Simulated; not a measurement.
# A GeI2/CdI2 heterostructure: alignment and tunnelling, part 3 of 4

Is the second crystal in GeI2/CdI2 a barrier for electrons, for holes, or both? The lead is GeI2 1T layers and the layer set into it CdI2 1T layers, on a common net of side 4.25 Å (+0.0 % and -0.7 % against typed lattice constants near PBE's). Layer spacings come from each crystal relaxed along the normal on that net, and the joins take the mean spacing. The first steps treat the bulk crystals alone.

PBE+D3(BJ) DFT, plane waves, PAW files (the session's first sound run).

So far, slowest decay in the lead, at its filling level (Å⁻¹): step 6 (T(E) of the stack, stack GeI2 12 / CdI2 3, barrier …) 0.312.

The structure was built from a prototype and need not be the compound's stable phase.

### 7. T(E) of the stack, stack GeI2 12 / CdI2 6, barrier thickness 13.62 Å

Level of this step: PBE DFT, plane waves, PAW files; ballistic transmission by layer matching, the first crystal as both leads.

System of this step: GeI2 (12) / CdI2 (6). The cell holds 18 atoms: 12 I, 4 Ge and 2 Cd. Its edges and angles: a = 4.250 Å, b = 4.250 Å, c = 40.845 Å, α = 90.0°, β = 90.0°, γ = 120.0°. Regions: 0: GeI2, 12 atoms (8 I and 4 Ge); 1: CdI2, 6 atoms (4 I and 2 Cd). The structure's axis is c.

A thicker layer on the same net, with the same lead.

The input, input.yaml:

```yaml
crystal:
  lattice:
    - [4.25, 0.0, 0.0]
    - [-2.125, 3.6806079661, 0.0]
    - [0.0, 0.0, 40.8450627426]
  atoms:
    - { symbol: I, position: [0.3333333333, 0.6666666667, 0.0] }
    - { symbol: Ge, position: [0.0, 0.0, 0.0425636636] }
    - { symbol: I, position: [0.6666666667, 0.3333333333, 0.0851273272] }
    - { symbol: I, position: [0.3333333333, 0.6666666667, 0.166510227] }
    - { symbol: Ge, position: [0.0, 0.0, 0.2090738906] }
    - { symbol: I, position: [0.6666666667, 0.3333333333, 0.2516375541] }
    - { symbol: I, position: [0.3333333333, 0.6666666667, 0.3330204539] }
    - { symbol: Ge, position: [0.0, 0.0, 0.3755841175] }
    - { symbol: I, position: [0.6666666667, 0.3333333333, 0.4181477811] }
    - { symbol: I, position: [0.3333333333, 0.6666666667, 0.4995306809] }
    - { symbol: Ge, position: [0.0, 0.0, 0.5420943445] }
    - { symbol: I, position: [0.6666666667, 0.3333333333, 0.5846580081] }
    - { symbol: I, position: [0.3333333333, 0.6666666667, 0.6665634086] }
    - { symbol: Cd, position: [0.0, 0.0, 0.708839231] }
    - { symbol: I, position: [0.6666666667, 0.3333333333, 0.7511150535] }
    - { symbol: I, position: [0.3333333333, 0.6666666667, 0.8335429546] }
    - { symbol: Cd, position: [0.0, 0.0, 0.8758187771] }
    - { symbol: I, position: [0.6666666667, 0.3333333333, 0.9180945995] }
kpoints:
  mp_grid: { grid: [8, 8, 1] }
scf:
  occupations: { method: fixed }
  max_iter: 120
hamiltonian:
  xc: pbe
output:
  eigenvalues: true
  dos: { projected: true, e_range: [-5, 7], de: 0.05 }
  transmission:
    leads: [[4, 7]]
    kpoints: [[0.0, 0.0], [0.0, 0.1693]]
    e_range: [-1.5, 3.9]
    de: 0.07
  write_potential: true
  write_density: true
  volumetric_format: npy
  elf: true
checkpoint:
  write: b6.run
  compress: false
  write_wavefunctions: false
```

On the command line:

```sh
$ dft run input.yaml --threads 4 --pin off --max-ram 10240MiB --backend cpu --events-out ev --progress --plain --runs-dir out
```

Numbers of over 12 decimals in the logs are rounded to 6 here.

Output:

```text
[...]
Crystal: 18 atoms, lattice volume = 638.922 Å³
Basis set: ecut = 420 eV, 12443 PW (Γ)
Bands: 180, of which v1, the nominal top of the filled ones, is band 150 counted from 1 (149 counted from 0)
Symmetry: 12 space group operations
[...]
k-points: 10 of 64
[...]
SCF iter   1: F=—  HF=-123851.171325 eV  |F-HF|=—  |Δ(HF+E_count)|=         —  Δρ=7.17e-4  dr2=1.63e-2  ethr=1.77e-3  ⟨swp⟩=5.0  Hψ=5485  notcnv=0  defer=270
[...]
SCF iter   9: F=-123851.172273 eV  HF=-123851.172273 eV  |F-HF|=1.82e-8  |Δ(HF+E_count)|=   1.23e-7  Δρ=1.14e-6  dr2=1.08e-8  ethr=3.33e-11  ⟨swp⟩=15.3  Hψ=9360  notcnv=0
SCF 1 converged in 9 iterations: F = -123851.172273 eV  dr2 = 1.08e-8
[...]
transmission: 17 of 102 steps passed
transmission: 25 of 102 steps passed
[...]
transmission: 102 of 102 steps passed
SCF converged after 9 iterations
Free energy (F): -123851.172273 eV
[...]
Internal energy: -123851.172273 eV  (E = F + TS)
E sigma→0 (E₀):  -123851.172273 eV
Fermi energy:    6.077682 eV
[...]
--- Band table (eV; the first three rows and the last of 10) ---
  k-point 0: bands = [... 146 lower, 5.5748, 5.6882, 5.8503, 6.0325, 8.0038, 8.0781, 8.1273, 8.2404, ... 26 higher]
  k-point 1: bands = [... 146 lower, 5.8902, 5.9537, 6.0195, 6.0777, 8.3541, 8.4244, 8.5000, 8.6267, ... 26 higher]
  k-point 2: bands = [... 146 lower, 5.5333, 5.6624, 5.8255, 5.9476, 8.5157, 8.6366, 8.6832, 8.9102, ... 26 higher]
  k-point 9: bands = [... 146 lower, 5.4573, 5.6014, 5.7613, 5.8756, 8.4174, 8.7214, 9.1569, 9.2710, ... 26 higher]
--- Transmission ---
  basis      : 139 plane waves across, 51 finite elements along
  points     : 2, as listed
[...]
channels       : 0.000000e0 a spin
[...]
slowest decay  : 0.3122 /Å at (0.0000, 0.0000)
  junction   : crystal 0 to crystal 0, 11.94 to 45.98 Å
    transmission   : 0.000000e0 a spin
[...]
```

The job ended after 47 s (4 threads of Arm Neoverse V1, shared host; peak memory 2.6 GiB).

This step gave:

* free energy: -123851.1723 eV
* Fermi energy: 6.078 eV
* gap on the k-mesh: 1.886 eV

One spin. Table of transmission, mean over the listed wavevectors by energy, zero at the highest filled level on the SCF mesh:

| energy (eV) | transmission, mean over the listed wavevectors |
| --- | --- |
| -1.50 | 0.883 |
| -1.36 | 0.652 |
| -1.22 | 0.401 |
| -1.08 | 0.414 |
| -0.94 | 0.533 |
| -0.80 | 0.881 |
| -0.66 | 0.414 |
| -0.45 | 0.176 |
| -0.31 | 0.0846 |
| -0.17 | 0.0341 |
| -0.03 | 0.00566 |
| 0.11 | 0 |
| 0.25 | 0 |
| 0.39 | 0 |
| 0.53 | 0 |
| 0.67 | 0 |
| 0.81 | 0 |
| 0.95 | 0 |
| 1.09 | 0 |
| 1.30 | 0 |
| 1.44 | 0 |
| 1.58 | 0 |
| 1.72 | 0 |
| 1.86 | 0 |
| 1.93 | 0.427 |
| 2.00 | 0.241 |
| 2.14 | 0.0677 |
| 2.28 | 2.3e-4 |
| 2.42 | 0.0111 |
| 2.56 | 0.0144 |
| 2.70 | 0.0131 |
| 2.84 | 6.3e-9 |
| 3.05 | 0.00425 |
| 3.19 | 0.00286 |
| 3.33 | 6.6e-4 |
| 3.47 | 0 |
| 3.61 | 0 |
| 3.75 | 0 |
| 3.89 | 0 |

Projected DOS an atom over height of the atomic layer and energy from the Fermi level. Layers: Ge I I Ge I I Ge I I Ge I I Cd I I Cd I I; projections on atoms miss part of the total, and the computed bands can run out at the top of the range; a column is the mean of 2 neighbouring layers, the last of those left over.

Values in states/eV, 22 rows by 9 columns, each cell a mean:
```
0.01 0.01 0.00 0.01 0.01 0.02 0.03 0.03 0.02
0.02 0.01 0.01 0.01 0.02 0.04 0.04 0.04 0.04
0.02 0.01 0.01 0.01 0.02 0.03 0.03 0.03 0.03
0.03 0.01 0.01 0.01 0.03 0.03 0.04 0.04 0.03
0.05 0.12 0.07 0.12 0.05 0.01 0.01 0.01 0.01
0.65 0.69 0.31 0.69 0.65 0.14 0.01 0.01 0.14
1.93 1.74 0.71 1.74 1.93 0.41 0.05 0.05 0.41
1.36 1.49 0.49 1.49 1.36 0.36 0.43 0.43 0.36
0.30 0.28 0.07 0.28 0.30 0.24 0.78 0.78 0.24
0.01 0.00 0.00 0.00 0.01 0.01 0.04 0.04 0.01
0.00 0.00 0.00 0.00 0.00 0.00 0.00 0.00 0.00
0.00 0.00 0.00 0.00 0.00 0.00 0.00 0.00 0.00
0.11 0.10 0.13 0.10 0.11 0.07 0.00 0.00 0.07
0.85 0.86 1.17 0.86 0.85 0.93 0.36 0.36 0.93
0.91 0.90 1.65 0.90 0.91 2.18 1.41 1.41 2.18
1.13 1.11 1.88 1.11 1.13 1.66 0.75 0.75 1.66
0.78 0.79 1.13 0.79 0.78 1.43 0.90 0.90 1.43
1.09 1.08 1.32 1.08 1.09 1.29 0.62 0.62 1.29
0.79 0.80 0.92 0.80 0.79 0.87 0.46 0.46 0.87
0.71 0.70 0.75 0.70 0.71 0.57 0.27 0.27 0.57
0.06 0.08 0.08 0.08 0.06 0.50 1.01 1.01 0.50
0.00 0.00 0.00 0.00 0.00 0.00 0.00 0.00 0.00
```
Columns: height of the atomic layer (Å) from 2.61 to 39.2 (not evenly spaced); rows upwards: energy from the Fermi level (eV) from -4.97 to 6.92.

ELF in the ca plane at fractional y = 0.000, with atoms of Ge and Cd within 0.2 Å of it. It is the smooth field of the valence electrons, not physical close to the nuclei.

Values, 6 rows by 16 columns, each cell a mean:
```
0.11 0.36 0.25 0.28 0.06 0.01 0.04 0.12 0.41 0.46 0.13 0.05 0.01 0.06 0.14 0.51
0.48 0.34 0.33 0.39 0.45 0.08 0.32 0.46 0.20 0.19 0.44 0.36 0.06 0.42 0.40 0.18
0.73 0.45 0.16 0.64 0.71 0.16 0.56 0.71 0.32 0.27 0.70 0.62 0.13 0.68 0.68 0.20
0.71 0.41 0.17 0.60 0.68 0.15 0.53 0.69 0.29 0.24 0.68 0.59 0.11 0.65 0.65 0.18
0.34 0.35 0.38 0.33 0.31 0.05 0.22 0.33 0.21 0.22 0.31 0.25 0.04 0.29 0.29 0.24
0.09 0.34 0.18 0.29 0.04 0.01 0.02 0.10 0.49 0.54 0.12 0.03 0.01 0.03 0.14 0.61
```
Columns run along c (16.0 Å, from fractional 0.49 to 0.88 of the cell), rows up along a (4.3 Å). Atoms in or near the plane, at fractional coordinates: Ge at (0.54, 0.00), Cd at (0.71, 0.00), Cd at (0.88, 0.00).

Valence density in the ca plane at fractional y = 0.000, with atoms of Ge and Cd within 0.2 Å of it. It is the smooth field of the valence electrons, not physical close to the nuclei.

Ten steps, logarithmic in the rise over the least value, from '0' (0 e/Å³) to '9' (39 e/Å³), each cell a mean:
```
00147841000000000000015873100000000000002687
00113321000000000000012331000000000000001232
00001100000000000000000110000000000000000111
00000000000000000000000000000000000000000000
11000000111000000011100000011100000001100000
11000000111000000011100000011100000011100000
10000000011000000011000000001000000001100000
00000000000000000000000000000000000000000000
00011110000000000000001111000000000000001111
00125531000000000000013552100000000000001464
00159952000000000000016994100000000000002798
```
Columns run along c (16.0 Å, from fractional 0.00 to 0.39 of the cell), rows up along a (4.3 Å). Atoms in or near the plane, at fractional coordinates: Ge at (0.04, 0.00), Ge at (0.21, 0.00), Ge at (0.38, 0.00).

Electrostatic potential energy in the ca plane at fractional y = 0.000, with atoms of Ge and Cd within 0.2 Å of it. With pseudopotentials it is smooth inside the atoms' cores, unlike the true potential.

Ten even steps from '0' (-24 eV) to '9' (12 eV), each cell a mean:
```
99861000379999999999984100158999999999986200
99985102689999999999986322478999999999998521
99988767899999999999998766789999999999998866
98899989998899999998889988998889999999889988
88889999988889999988889999988889999998888999
87889999987789999988789999988788999998788999
88899999988889999998889999998889999998888999
99998888899999999999998888889999999999999888
99987435789999999999987534689999999999998743
99873000489999999999985201268999999999997310
99861000279999999999974100158999999999986200
```
Columns run along c (16.0 Å, from fractional 0.49 to 0.88 of the cell; values clipped at the 3rd and 97th percentile), rows up along a (4.3 Å). Atoms in or near the plane, at fractional coordinates: Ge at (0.54, 0.00), Cd at (0.71, 0.00), Cd at (0.88, 0.00).

At the listed wavevectors the lead's channels close after -0.03 eV and open again at +1.93 eV (grid energies). At +2.13 eV, 0.2 eV over the upper of these grid energies, the mean transmission is 0.078, and at -0.23 eV it is 0.052. In the worse lead the potential repeats within 4 meV, which the program lets pass.

### 8. Band offsets

This step: Band offsets by the line-up of averaged potentials, PBE DFT, plane waves, PAW files.

The middles of both crystals in the thickest stack are taken as bulk-like. The averaged potential there ties each bulk run's band edges to one scale.

The input, align.yaml:

```yaml
offset:
  left: { bulk: { run: GeI2.run }, window: [7.375, 16.45], period: 6.8011 }
  right: { bulk: { run: CdI2.run }, window: [28.92, 35.741], period: 6.8203 }
  interface: { run: b6.run, axis: 3 }
```

On the command line:

```sh
$ dft align-bands align.yaml -- --threads 4 --pin off
```

Output:

```text
valence offset -0.484 eV, conduction offset -0.080 eV (right less left)
  left: levels by pbe on the potential of pbe; from 7.38 to 16.45 Å its average varies by 0.0000 eV and climbs by -0.0000; the bulk's density to 0.00 %
  right: levels by pbe on the potential of pbe; from 28.92 to 35.74 Å its average varies by 0.0020 eV and climbs by +0.0002; the bulk's density to 0.00 %
  line-up +0.0303 eV
```

Run time: 0.09 s. Hardware: 4 threads.

Numbers from this step:

```
valence-band offset                            : -0.4839 eV
conduction-band offset                         : -0.08019 eV
line-up of the mean potentials                 : 0.03027 eV
climb of the potential across the left window  : -4.94e-7 eV
climb of the potential across the right window : 2.00e-4 eV
```

The valence offset is -0.48 eV. Inside the windows the averaged potential varies by 0.002 eV at most, within the program's limit of 0.03 eV. By hand: the valence edge lies -0.029 eV from the mean potential in the first crystal and -0.543 eV in the second, and the means differ by +0.030 eV across the join, so the offset is (-0.543) − (-0.029) + (+0.030) = -0.484 eV.

### 9. The alignment as a diagram

This step: Band alignment, PBE DFT, plane waves, PAW files.

No new run: the edges on one scale.

Band alignment, in eV, zero at the valence edge of the left side:

|  | conduction bottom | valence top |
| --- | --- | --- |
| GeI2 (PBE) | 1.89 | 0.00 |
| CdI2 (PBE) | 1.81 | -0.48 |

### 10. Relaxation

This step: PBE+D3(BJ) DFT, plane waves, PAW files.

The stack is relaxed at a fixed cell, since the spacings at the joins were only estimated. The total length stays as laid. The atoms in the middle of the lead are held.

input.yaml, as its differences from that of step 7:

```diff
@@ -31,17 +31,8 @@
   xc: pbe
+  dispersion: d3bj
+relax:
+  f_tol: 0.03
+  max_steps: 40
+  constraints: [{ sites: [3, 4, 5, 6, 7, 8] }]
 output:
-  eigenvalues: true
-  dos: { projected: true, e_range: [-5, 7], de: 0.05 }
-  transmission:
-    leads: [[4, 7]]
-    kpoints: [[0.0, 0.0], [0.0, 0.1693]]
-    e_range: [-1.5, 3.9]
-    de: 0.07
-  write_potential: true
-  write_density: true
-  volumetric_format: npy
-  elf: true
-checkpoint:
-  write: b6.run
-  compress: false
-  write_wavefunctions: false
+  forces: true
```

On the command line:

```sh
$ dft run input.yaml --threads 4 --pin off --max-ram 10240MiB --backend cpu --events-out ev --progress --plain --runs-dir out
```

Output:

```text
[...]
Crystal: 18 atoms, lattice volume = 638.922 Å³
Basis set: ecut = 420 eV, 12443 PW (Γ), exchange–correlation on 60×60×576 points (8 copies of the dense FFT grid, shifted against one another)
Bands: 180, of which v1, the nominal top of the filled ones, is band 150 counted from 1 (149 counted from 0)
Symmetry: 12 space group operations
[...]
k-points: 10 of 64
[...]
SCF iter   1: F=—  HF=-123856.790456 eV  |F-HF|=—  |Δ(HF+E_count)|=         —  Δρ=7.16e-4  dr2=1.64e-2  ethr=1.77e-3  ⟨swp⟩=5.0  Hψ=5266  notcnv=0  defer=267
[...]
SCF iter   6: F=-123856.791959 eV  HF=-123856.791978 eV  |F-HF|=1.88e-5  |Δ(HF+E_count)|=   1.11e-5  Δρ=2.11e-5  dr2=2.24e-5  ethr=7.50e-9  ⟨swp⟩=4.0  Hψ=5230  notcnv=0
SCF 1 converged in 6 iterations: F = -123856.791959 eV  dr2 = 2.24e-5
[...]
relax step   1: F+E_penalty+E_count = -123856.79195926 eV  Δ(F+E_penalty+E_count) = +0.000e0 eV  max|allowed force component| = 5.016e-3 eV/Å  Δτ_max = 0.0000 Å  (6 SCF iters, dr2 threshold 2.25e-5 eV, accepted)
[...]
SCF iter   4: F=-123856.791977 eV  HF=-123856.791977 eV  |F-HF|=1.01e-8  |Δ(HF+E_count)|=   5.67e-7  Δρ=2.14e-6  dr2=9.56e-8  ethr=3.33e-11  ⟨swp⟩=5.0  Hψ=5505  notcnv=0
SCF 2 converged in 4 iterations: F = -123856.791977 eV  dr2 = 9.56e-8
relax step   2: F+E_penalty+E_count = -123856.79197734 eV  Δ(F+E_penalty+E_count) = -1.808e-5 eV  max|allowed force component| = 5.104e-3 eV/Å  Δτ_max = 0.0000 Å  (4 SCF iters, accepted)
SCF converged after 4 iterations
Free energy (F): -123856.791977 eV
[...]
Internal energy: -123856.791977 eV  (E = F + TS)
E sigma→0 (E₀):  -123856.791977 eV
Fermi energy:    6.077592 eV
[...]
--- Forces (eV/Å), atoms counted from 1 ---
  atom   1  I     -0.00000000    -0.00000000     0.00510362
  atom   2  Ge     0.00000000     0.00000000    -0.00374689
  atom   3  I      0.00000000     0.00000000    -0.00242740
  atom   4  I      0.00000000    -0.00000000     0.00370657
  atom   5  Ge    -0.00000000     0.00000000    -0.00011488
  atom   6  I     -0.00000000     0.00000000    -0.00367250
  atom   7  I     -0.00000000    -0.00000000     0.00367250
  atom   8  Ge     0.00000000    -0.00000000     0.00011488
  atom   9  I     -0.00000000     0.00000000    -0.00370657
  atom  10  I      0.00000000    -0.00000000     0.00242740
  atom  11  Ge    -0.00000000    -0.00000000     0.00374689
  atom  12  I      0.00000000     0.00000000    -0.00510362
  atom  13  I      0.00000000     0.00000000    -0.00249277
  atom  14  Cd     0.00000000     0.00000000     0.00251210
  atom  15  I      0.00000000    -0.00000000     0.00159896
  atom  16  I      0.00000000     0.00000000    -0.00159896
  atom  17  Cd    -0.00000000    -0.00000000    -0.00251210
  atom  18  I     -0.00000000    -0.00000000     0.00249277
  max |Σ_I F_I| component: 6.96e-18 eV/Å
--- Relaxed structure (2 steps of the walk, 2 accepted, 0 SCFs on fresh bases) ---
  F+E_penalty+E_count = -123856.79197734 eV   max|allowed force component| = 5.104e-3 eV/Å
  atoms:
    - { symbol: I, position: [0.333333, 0.666667, -5.5555554369831236e-12] }
    - { symbol: Ge, position: [0.0, 0.0, 0.042564] }
    - { symbol: I, position: [0.666667, 0.333333, 0.085127] }
    - { symbol: I, position: [0.333333, 0.666667, 0.166510] }
    - { symbol: Ge, position: [0.0, 0.0, 0.209074] }
    - { symbol: I, position: [0.666667, 0.333333, 0.251638] }
    - { symbol: I, position: [0.333333, 0.666667, 0.333020] }
    - { symbol: Ge, position: [0.0, 0.0, 0.375584] }
    - { symbol: I, position: [0.666667, 0.333333, 0.418148] }
    - { symbol: I, position: [0.333333, 0.666667, 0.499531] }
    - { symbol: Ge, position: [0.0, 0.0, 0.542094] }
    - { symbol: I, position: [0.666667, 0.333333, 0.584658] }
    - { symbol: I, position: [0.333333, 0.666667, 0.666563] }
    - { symbol: Cd, position: [0.0, 0.0, 0.708839] }
    - { symbol: I, position: [0.666667, 0.333333, 0.751115] }
    - { symbol: I, position: [0.333333, 0.666667, 0.833543] }
    - { symbol: Cd, position: [0.0, 0.0, 0.875819] }
    - { symbol: I, position: [0.666667, 0.333333, 0.918095] }
```

The job ended after 27 s (4 threads; peak memory 2.7 GiB).

No atom moved by 0.005 Å in the relaxation.

This step gave:

```yaml
free_energy: -123856.7920 eV
```

The largest force component on a free atom ends at 0.0051 eV/Å.

### 11. T(E) with relaxed joins, stack GeI2 12 / CdI2 6, barrier thickness 13.62 Å

This step: PBE DFT, plane waves, PAW files; ballistic transmission by layer matching, the first crystal as both leads.

T(E) again on the relaxed positions.

input.yaml, as its differences from that of step 10:

```diff
@@ -31,8 +31,16 @@
   xc: pbe
-  dispersion: d3bj
-relax:
-  f_tol: 0.03
-  max_steps: 40
-  constraints: [{ sites: [3, 4, 5, 6, 7, 8] }]
 output:
-  forces: true
+  eigenvalues: true
+  dos: null
+  transmission:
+    leads: [[4, 7]]
+    kpoints: [[0.0, 0.0], [0.0, 0.1693]]
+    e_range: [-1.5, 3.9]
+    de: 0.07
+  write_potential: true
+  write_density: true
+  volumetric_format: npy
+checkpoint:
+  write: relaxed.run
+  compress: false
+  write_wavefunctions: false
```

Output:

```text
[...]
Crystal: 18 atoms, lattice volume = 638.922 Å³
Basis set: ecut = 420 eV, 12443 PW (Γ)
Bands: 180, of which v1, the nominal top of the filled ones, is band 150 counted from 1 (149 counted from 0)
Symmetry: 12 space group operations
[...]
k-points: 10 of 64
[...]
SCF iter   1: F=—  HF=-123851.171325 eV  |F-HF|=—  |Δ(HF+E_count)|=         —  Δρ=7.17e-4  dr2=1.63e-2  ethr=1.77e-3  ⟨swp⟩=5.0  Hψ=5485  notcnv=0  defer=270
[...]
SCF iter   9: F=-123851.172273 eV  HF=-123851.172273 eV  |F-HF|=1.82e-8  |Δ(HF+E_count)|=   1.23e-7  Δρ=1.14e-6  dr2=1.08e-8  ethr=3.33e-11  ⟨swp⟩=15.3  Hψ=9360  notcnv=0
SCF 1 converged in 9 iterations: F = -123851.172273 eV  dr2 = 1.08e-8
[...]
transmission: 17 of 102 steps passed
transmission: 25 of 102 steps passed
[...]
transmission: 102 of 102 steps passed
SCF converged after 9 iterations
Free energy (F): -123851.172273 eV
[...]
Internal energy: -123851.172273 eV  (E = F + TS)
E sigma→0 (E₀):  -123851.172273 eV
Fermi energy:    6.077682 eV
[...]
--- Band table (eV; the first three rows and the last of 10) ---
  k-point 0: bands = [... 146 lower, 5.5748, 5.6882, 5.8503, 6.0325, 8.0038, 8.0781, 8.1273, 8.2404, ... 26 higher]
  k-point 1: bands = [... 146 lower, 5.8902, 5.9537, 6.0195, 6.0777, 8.3541, 8.4244, 8.5000, 8.6267, ... 26 higher]
  k-point 2: bands = [... 146 lower, 5.5333, 5.6624, 5.8255, 5.9476, 8.5157, 8.6366, 8.6832, 8.9102, ... 26 higher]
  k-point 9: bands = [... 146 lower, 5.4573, 5.6014, 5.7613, 5.8756, 8.4174, 8.7214, 9.1569, 9.2710, ... 26 higher]
--- Transmission ---
  basis      : 139 plane waves across, 51 finite elements along
  points     : 2, as listed
[...]
channels       : 0.000000e0 a spin
[...]
slowest decay  : 0.3122 /Å at (0.0000, 0.0000)
  junction   : crystal 0 to crystal 0, 11.94 to 45.98 Å
    transmission   : 0.000000e0 a spin
[...]
```

The job ended after 43 s (4 threads; peak memory 2.6 GiB; 2.7 min of CPU time).

This step gave:

```
free energy : -123851.1723 eV
```

One spin. Transmission, mean over the listed wavevectors against energy, zero at the highest filled level on the SCF mesh:

| energy (eV) | transmission, mean over the listed wavevectors |
| --- | --- |
| -1.50 | 0.883 |
| -1.29 | 0.632 |
| -1.15 | 0.172 |
| -0.94 | 0.533 |
| -0.80 | 0.881 |
| -0.73 | 0.484 |
| -0.59 | 0.326 |
| -0.38 | 0.124 |
| -0.17 | 0.0341 |
| -0.03 | 0.00566 |
| 0.18 | 0 |
| 0.39 | 0 |
| 0.53 | 0 |
| 0.74 | 0 |
| 0.95 | 0 |
| 1.09 | 0 |
| 1.30 | 0 |
| 1.44 | 0 |
| 1.65 | 0 |
| 1.86 | 0 |
| 1.93 | 0.427 |
| 2.00 | 0.241 |
| 2.21 | 0 |
| 2.42 | 0.0111 |
| 2.56 | 0.0144 |
| 2.77 | 0 |
| 2.98 | 1.1e-7 |
| 3.12 | 0.00383 |
| 3.33 | 6.6e-4 |
| 3.54 | 0 |
| 3.68 | 0 |
| 3.89 | 0 |

At the listed wavevectors the lead's channels close after -0.03 eV and open again at +1.93 eV (grid energies). At +2.13 eV, 0.2 eV over the upper of these grid energies, the mean transmission is 0.078, and at -0.23 eV it is 0.052. In the worse lead the potential repeats within 4 meV, which the program lets pass.

(Continued in part 4 of 4.)

[Logs are printed without paths, hosts, clocks, repeated set-up lines and the standing remarks that a program may print on its own settings, such as how far it seeks lower states.]

[Hosts, paths, dates, database ids (printed as entryN), source tags and the programs' standing remarks are cut or masked in the printed files.]
